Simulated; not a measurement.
# Simulated STM of 1T-PtSSe, 2 layers, AB, part 2 of 2

Aim: Tersoff-Hamann images and vacuum spectra of 1T-PtSSe, 2 layers, AB.

Plane-wave DFT, LDA, built-in PAW (the session's first sound run).

So far. Step 2 (Relaxation): The lattice constant a goes from 3.660 to 3.593 Å. Step 3 (Images and spectra): Over the biases and setpoints the corrugation runs from 0.062 to 0.46 Å.

**4. Another functional: hamiltonian.xc = "rpbe"**

This step: plane-wave DFT, RPBE, built-in PAW; Tersoff-Hamann images, but for the change named below.

The geometry is kept and the functional is RPBE; other changes against the main runs: but for the change named below files.

Contents of input.yaml:

```yaml
crystal:
  lattice:
    - [3.5934547687, 0.0, 0.0]
    - [-1.7967273843, 3.112023117, 0.0]
    - [0.0, 0.0, 24.9460753805]
  atoms:
    - { symbol: Se, position: [0.6666666667, 0.3333333333, 0.3407349601] }
    - { symbol: Pt, position: [0.0, 0.0, 0.3938104337] }
    - { symbol: S, position: [0.3333333333, 0.6666666667, 0.4414728052] }
    - { symbol: Se, position: [0.0, 0.0, 0.5586719227] }
    - { symbol: Pt, position: [0.3333333333, 0.6666666667, 0.6116514011] }
    - { symbol: S, position: [0.6666666667, 0.3333333333, 0.6592650399] }
kpoints:
  mp_grid: { grid: [18, 18, 1] }
hamiltonian:
  xc: rpbe
scf:
  occupations: { method: fermi_dirac, width: 0.05 }
  convergence: { dr2_threshold: 1.0e-09 }
  n_extra_bands: 13
efield:
  axis: 3
  dipole_correction: true
  ramp_position: 0.97
  ramp_width: 0.06
output:
  band_densities: [{ e_range: [-2.0, 0] }, { e_range: [0, 2.0] }]
  write_potential: true
  write_density: true
  volumetric_format: npy
```

Launch:

```console
> dft run input.yaml --threads 4 --pin off --max-ram 6144MiB --backend cpu --events-out ev --progress --plain --runs-dir out
```

The job ended after 18 s (4 threads of Arm Neoverse V2, shared host; peak memory 0.99 GiB; 68 s of CPU time).

This step gave:

- dipole along the normal: -0.07879 e·Å
- decay constant at -2 V: 1.356 Å⁻¹
- decay constant at +2 V: 1.191 Å⁻¹
- step between the vacuum levels: 1.275 eV

Tip height over the top atom over a1 and a2. Constant current at the density 1.871e-04 e/Å^3, sample bias -2 V.

Ten even steps from '0' (2.73 Å) to '9' (3.20 Å):
```
2222334445555555444332222
2222333344444444333322222
2222333333333333333222222
3333222222222222223333333
3333222111111122233334444
4433221100001122334444444
4433211000001123344555555
5443210000001234455666665
5543210000012345566777766
6543210000123456677777776
6543210001234567788888877
6543211112345677888888877
6543211123456778899998877
6543222234567789999999877
6543222345677899999999877
5433223345678899999998876
5433233456788999999998876
4433334456788999999988765
4332334567788999999887765
3322334567788999998877654
3222344567788899888776544
2222344567788888887765443
2222344566777777776654432
2222344556677777665544322
2222334455666666554433222
```
Columns: a1 from 0 to 0.96; rows upwards: a2 from 0 to 0.96.

Tip height over the top atom over a1 and a2. Constant current at the density 1.874e-04 e/Å^3, sample bias +2 V.

Ten even steps from '0' (2.89 Å) to '9' (3.10 Å):
```
3333344444444444444433333
3333333333333333333333333
3333333333222333333333333
3333322222222222233333343
4433222111111122233444444
4433221100001122334445554
5433211000001123345555555
5433210000001233455666665
5433210000012334566677666
5432210000122345677777776
5432210001223456778888776
5432211112234567888888876
5433211123345678899998876
5433222233456788999998876
5433222334567889999998876
5433223345678899999998876
5433333456778999999998776
5433334556788999999988765
4433344566788999999887665
4333344567788999998877654
3333345567788888888776554
3333345566778888877665543
3333445566777777776655443
3333344556666666665544333
3333344555555555555443333
```
Columns: a1 from 0 to 0.96; rows upwards: a2 from 0 to 0.96.

The gap is 0.90 eV.

**5. Another functional: hamiltonian.xc = "hse06"**

This step: plane-wave DFT, HSE06, built-in PAW; Tersoff-Hamann images, but for the change named below.

The geometry is kept and the functional is HSE06; other changes against the main runs: but for the change named below files and k-mesh 18×18×1 → 9×9×1.

input.yaml, as its differences from that of step 4:

```diff
@@ -13,5 +13,5 @@
 kpoints:
-  mp_grid: { grid: [18, 18, 1] }
+  mp_grid: { grid: [9, 9, 1] }
 hamiltonian:
-  xc: rpbe
+  xc: hse06
 scf:
```

It took 1.8 min on 4 threads; peak memory 4 GiB; 6.7 min of CPU time.

Numbers from this step:

```yaml
dipole_along_the_normal: -0.08700 e·Å
decay_constant_at_minus_2_v: 1.407 Å⁻¹
decay_constant_at_plus_2_v: 1.183 Å⁻¹
step_between_the_vacuum_levels: 1.408 eV
```

Tip height over the top atom over a1 and a2. Constant current at the density 1.316e-04 e/Å^3, sample bias -2 V.

Values in Å, 12 rows by 16 columns, each cell a mean:
```
2.85 2.86 2.88 2.90 2.92 2.94 2.96 2.97 2.97 2.95 2.94 2.92 2.89 2.87 2.86 2.85
2.89 2.88 2.88 2.87 2.87 2.87 2.87 2.87 2.87 2.87 2.88 2.88 2.88 2.89 2.89 2.89
2.93 2.91 2.88 2.85 2.82 2.80 2.79 2.80 2.82 2.85 2.88 2.91 2.93 2.95 2.95 2.95
2.97 2.93 2.88 2.83 2.78 2.76 2.76 2.80 2.85 2.90 2.95 2.99 3.01 3.02 3.02 3.01
3.00 2.95 2.88 2.82 2.77 2.77 2.80 2.87 2.93 2.99 3.04 3.07 3.09 3.09 3.08 3.05
3.02 2.96 2.88 2.83 2.80 2.83 2.88 2.96 3.02 3.08 3.11 3.14 3.15 3.14 3.11 3.08
3.01 2.95 2.88 2.85 2.85 2.90 2.97 3.04 3.09 3.14 3.17 3.18 3.18 3.16 3.12 3.08
2.99 2.93 2.88 2.87 2.91 2.97 3.03 3.10 3.14 3.18 3.19 3.20 3.18 3.15 3.11 3.06
2.95 2.90 2.88 2.90 2.95 3.01 3.07 3.13 3.16 3.18 3.19 3.18 3.16 3.12 3.07 3.02
2.90 2.87 2.88 2.92 2.97 3.03 3.08 3.13 3.15 3.16 3.16 3.14 3.11 3.07 3.01 2.96
2.86 2.86 2.88 2.93 2.98 3.03 3.07 3.10 3.12 3.12 3.11 3.08 3.04 3.00 2.94 2.90
2.84 2.85 2.88 2.92 2.96 3.00 3.03 3.05 3.05 3.05 3.03 3.00 2.96 2.92 2.88 2.86
```
Columns: a1 from 0 to 0.96; rows upwards: a2 from 0 to 0.96.

Tip height over the top atom over a1 and a2. Constant current at the density 1.034e-04 e/Å^3, sample bias +2 V.

Ten even steps from '_' (2.90 Å) to '@' (3.06 Å):
```
**************++++++++++++++++++++++**************
**********++++++================++++++************
********++++====--------------====++++************
******++====----::::::::::::----====++******######
****++++==--::::..........::::--==++++****########
****++==--::::..________..::::--==++****##########
**++++==--::..__________..::--==++++**############
**++==--::..____________..::--==++**######%%######
**++==--::..__________..::--==++**####%%%%%%%%####
**++==--::..________..::--==++**####%%%%%%%%%%####
**++==--::..______..::--==++**####%%%%%%%%%%%%####
**++==--::........::--==++**####%%%%@@@@@@%%%%####
**++==--::::::::::--==++**####%%%%@@@@@@@@%%%%####
**++==----::::----==++**####%%@@@@@@@@@@@@@@%%####
**++====------====++**####%%@@@@@@@@@@@@@@@@%%####
**++++========++++**####%%%%@@@@@@@@@@@@@@%%%%####
**++++++==++++++**####%%%%@@@@@@@@@@@@@@@@%%%%####
****++++++++****####%%%%@@@@@@@@@@@@@@@@@@%%%%####
**************####%%%%%%@@@@@@@@@@@@@@@@%%%%%%####
************######%%%%%%@@@@@@@@@@@@@@%%%%%%######
**********######%%%%%%%%%%%%@@@@%%%%%%%%%%%%######
********##########%%%%%%%%%%%%%%%%%%%%%%##########
********########################################**
********######################################****
**************************************************
```
Columns: a1 from 0 to 0.96; rows upwards: a2 from 0 to 0.96.

The gap is 1.48 eV.

**6. Varying the input**

This step: plane-wave DFT, LDA, built-in PAW; Tersoff-Hamann images.

A run with a changed input: it repeats the earlier run that gave the images with kpoints.mp_grid.grid from [18, 18, 1] to [5, 5, 1]; its output block differs too.

input.yaml, as its differences from that of step 5:

```diff
@@ -13,5 +13,5 @@
 kpoints:
-  mp_grid: { grid: [9, 9, 1] }
+  mp_grid: { grid: [5, 5, 1] }
 hamiltonian:
-  xc: hse06
+  xc: lda
 scf:
```

The job ended after 2.5 s (4 threads; peak memory 0.62 GiB; 9 s of CPU time).

```tsv
quantity	this run	earlier run	difference
dipole along the normal (e·Å)	-0.06664	-0.07132	0.0047
decay constant at -2 V (Å⁻¹)	1.399	1.393	0.0053
corrugation at -2 V, setpoint from 3 Å (Å)	0.4773	0.4563	0.021
decay constant at +2 V (Å⁻¹)	1.257	1.247	0.011
corrugation at +2 V, setpoint from 3 Å (Å)	0.2094	0.1995	0.0099
```

What moves beyond 0.01 in its unit (for the dipole 0.5 % and 5e-5 e·Å, for corrugations under 0.1 Å a tenth of their size): dipole along the normal (+0.00468 e·Å), corrugation at -2 V, setpoint from 3 Å (+0.021 Å) and decay constant at +2 V (+0.0107 Å⁻¹).

The change shows in the results, which are not taken further.

**7. Varying the input**

This step: plane-wave DFT, LDA, built-in PAW; Tersoff-Hamann images, but for the change named below.

An input spoilt on purpose, to show how the run answers: it repeats the earlier run that gave the images with hamiltonian.hubbard to sites: [species: Pt, l: f, u_eff: 4.0], and scf.max_iter set to 100; its output block differs too.

input.yaml, as its differences from that of step 6:

```diff
@@ -13,5 +13,6 @@
 kpoints:
-  mp_grid: { grid: [5, 5, 1] }
+  mp_grid: { grid: [18, 18, 1] }
 hamiltonian:
   xc: lda
+  hubbard: { sites: [{ species: Pt, l: f, u_eff: 4.0 }] }
 scf:
@@ -20,2 +21,3 @@
   n_extra_bands: 13
+  max_iter: 100
 efield:
```

It took 0.14 s on 4 threads; peak memory 0.098 GiB.

The input was rejected at the start.

The program's message: “Error: inconsistent input (hamiltonian.hubbard.sites[].l, hamiltonian.hubbard.sites[].shell): hamiltonian.hubbard: the Pt pseudopotential carries no l=3 pseudo-atomic shell — pick an l its table provi …”

The fault put into the input: a U on a shell that isn't there.

**8. Outcome**

```json
{
 "filled states, sample bias -0.8 V, setpoint the mean density at 3 Å": "corrugation 0.30 Å, highest over S",
 "filled states, sample bias -0.8 V, setpoint the mean density at 4.5 Å": "corrugation 0.080 Å, highest over S",
 "filled states, sample bias -2 V, setpoint the mean density at 3 Å": "corrugation 0.46 Å, highest over S",
 "filled states, sample bias -2 V, setpoint the mean density at 4.5 Å": "corrugation 0.14 Å, highest over S",
 "filled states, sample bias -3 V, setpoint the mean density at 3 Å": "corrugation 0.46 Å, highest over S",
 "filled states, sample bias -3 V, setpoint the mean density at 4.5 Å": "corrugation 0.15 Å, highest over S",
 "empty states, sample bias +0.8 V, setpoint the mean density at 3 Å": "corrugation 0.25 Å, highest over S",
 "empty states, sample bias +0.8 V, setpoint the mean density at 4.5 Å": "corrugation 0.081 Å, highest over S",
 "empty states, sample bias +2 V, setpoint the mean density at 3 Å": "corrugation 0.20 Å, highest over S",
 "empty states, sample bias +2 V, setpoint the mean density at 4.5 Å": "corrugation 0.062 Å, highest over S",
 "empty states, sample bias +3 V, setpoint the mean density at 3 Å": "corrugation 0.21 Å, highest over S",
 "empty states, sample bias +3 V, setpoint the mean density at 4.5 Å": "corrugation 0.081 Å, highest over S"
}
```

**Reading.** The bright spots lie over S in the filled states and over S in the empty states, with corrugations from 0.062 to 0.46 Å. Between 3 and 5 Å the density falls as exp(−2κz) with κ from 1.25 to 1.41 Å⁻¹, so the current drops by a factor of 12 to 17 per ångström. Biases count from the Fermi level of the run, which lies in the gap, so windows that don't reach a band edge give no image. The Tersoff-Hamann model takes an s-wave tip and leaves out forces between tip and sample. Spin-orbit coupling is left out, which matters for the bands of elements this heavy.

[Logs are printed without paths, hosts, clocks, repeated set-up lines and the standing remarks that a program may print on its own settings, such as how far it seeks lower states.]

[Hosts, paths, dates, database ids (printed as entryN), source tags and the programs' standing remarks are cut or masked in the printed files.]
